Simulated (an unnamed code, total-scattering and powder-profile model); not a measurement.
# The PDF of Ca2Zn2As2O

Space group I4/mmm (no. 139), a = 4.2685 Å, c = 14.6793 Å.

```
site  atom    x    y       z
  4e    As    0    0  0.1276
  4c    Zn    0  1/2       0
  4e    Ca    0    0  0.3396
  2b     O  1/2  1/2       0
```

The structure is made up (other elements in a known structure type) and was relaxed with DFT (PBE) in that symmetry; it need not be stable.

Simulated PDF in the usual small-box form: Gaussian pair peaks weighted by bi bj/⟨b⟩² (atomic numbers for X-rays), the baseline −4πρ₀r, resolution damping and a Fourier cut at Qmax. Settings: X-ray weights (bi = Z), Uiso As 0.0057, Zn 0.007, Ca 0.0068, O 0.0085 Å², Qmax 30 Å⁻¹, Qdamp 0.02 Å⁻¹, Qbroad 0.02 Å⁻¹, δ₂ 2.5 Å², r up to 20.0 Å.

Predict G(r) up to 20 Å.

| maximum (Å) | G (Å⁻²) | heaviest pairs near it |
| --- | --- | --- |
| 2.13 | -0.4 | Zn–O 2.134 Å, 2 per Zn on average |
| 3.06 | 5.7 | As–Ca 3.056 to 3.111 Å, 5 per As on average; Zn–Ca 3.178 Å, 4 per Zn on average; Zn–Zn 3.018 Å, 4 per Zn on average |
| 4.26 | 1.2 | As–As 4.269 Å, 4 per As on average; Zn–Zn 4.269 Å, 4 per Zn on average; Ca–Ca 4.269 Å, 4 per Ca on average |

Weights bi bj/⟨b⟩² an atom pair: As–As 1.76, As–Zn 1.60, As–Ca 1.07, As–O 0.43, Zn–Zn 1.46, Zn–Ca 0.97, Zn–O 0.39, Ca–Ca 0.65, Ca–O 0.26, O–O 0.10.

Further pairs under 3.3 Å, not among the heaviest above: Ca–O 2.355 Å, 1 per Ca; As–Zn 2.840 Å, 4 per As.

Maxima of clear prominence from the shortest distance on, r in Å (G in Å⁻²): 2.13 (-0.4), 3.06 (5.7), 4.26 (1.2), 4.72 (-0.6), 5.20 (5.7), 5.94 (0.0), 6.79 (5.2), 7.23 (0.5), 7.96 (6.7), 8.48 (-0.9), 9.07 (3.0), 9.48 (2.3), 9.99 (4.9), 10.88 (4.5), 11.68 (4.8), 12.45 (1.5), 13.11 (6.0), 13.86 (0.7), 14.47 (5.2), 15.10 (3.1), 15.60 (1.8), 16.30 (-1.3), 16.77 (6.2), 17.31 (2.4), 17.88 (1.2), 18.30 (1.4), 19.75 (5.4).

```text
 0.90  -0.58   1.00  -0.67   1.10  -0.71   1.20  -0.80
 1.30  -0.85   1.40  -0.93   1.50  -0.98   1.60  -1.06
 1.70  -1.11   1.80  -1.19   1.90  -1.22   2.00  -1.04
 2.10  -0.47   2.20  -0.65   2.30  -1.15   2.40  -1.32
 2.50  -1.56   2.60  -1.49   2.70   0.04   2.80   3.47
 2.90   4.68   3.00   5.24   3.10   5.49   3.20   2.60
 3.30  -0.46   3.40  -1.59   3.50  -1.34   3.60  -1.26
 3.70  -1.53   3.80  -1.83   3.90  -1.95   4.00  -1.76
 4.10  -1.14   4.20   0.59   4.30   0.98   4.40  -1.03
 4.50  -2.25   4.60  -1.53   4.70  -0.61   4.80  -1.08
 4.90  -1.61   5.00   0.15   5.10   3.86   5.20   5.67
 5.30   4.47   5.40   1.79   5.50  -0.91   5.60  -1.81
 5.70  -1.39   5.80  -0.62   5.90  -0.04   6.00  -0.15
 6.10  -1.42   6.20  -2.90   6.30  -3.34   6.40  -3.19
 6.50  -2.64   6.60  -0.29   6.70   3.55   6.80   5.22
 6.90   3.14   7.00   0.44   7.10  -0.35   7.20   0.38
 7.30  -0.20   7.40  -2.39   7.50  -3.15   7.60  -2.02
 7.70  -1.06   7.80   1.19   7.90   5.53   8.00   6.19
 8.10   2.11   8.20  -1.81   8.30  -2.81   8.40  -1.51
 8.50  -0.89   8.60  -2.20   8.70  -3.46   8.80  -2.98
 8.90  -0.71   9.00   2.18   9.10   2.90   9.20   0.85
 9.30  -0.32   9.40   1.34   9.50   2.25   9.60  -0.05
 9.70  -2.17   9.80  -0.96   9.90   2.95  10.00   4.81
10.10   2.23  10.20  -0.07  10.30  -0.05  10.40  -0.95
10.50  -3.31  10.60  -3.97  10.70  -1.48  10.80   2.85
10.90   4.29  11.00   0.92  11.10  -2.62  11.20  -3.83
11.30  -4.08  11.40  -3.29  11.50  -0.56  11.60   3.27
11.70   4.74  11.80   2.36
```
(pairs of r in Å and G in Å⁻²)

Run time: 65 s on 4 threads of Arm Neoverse V1, shared host (unnamed code, cell relaxation, PBE, Ca2Zn2As2O, 7 atoms, k-mesh 9×9×9, cutoff 420 eV).

[Logs are printed without paths, hosts, clocks, repeated set-up lines and the standing remarks that a program may print on its own settings, such as how far it seeks lower states.]

[A formula made up here can match a known compound.]
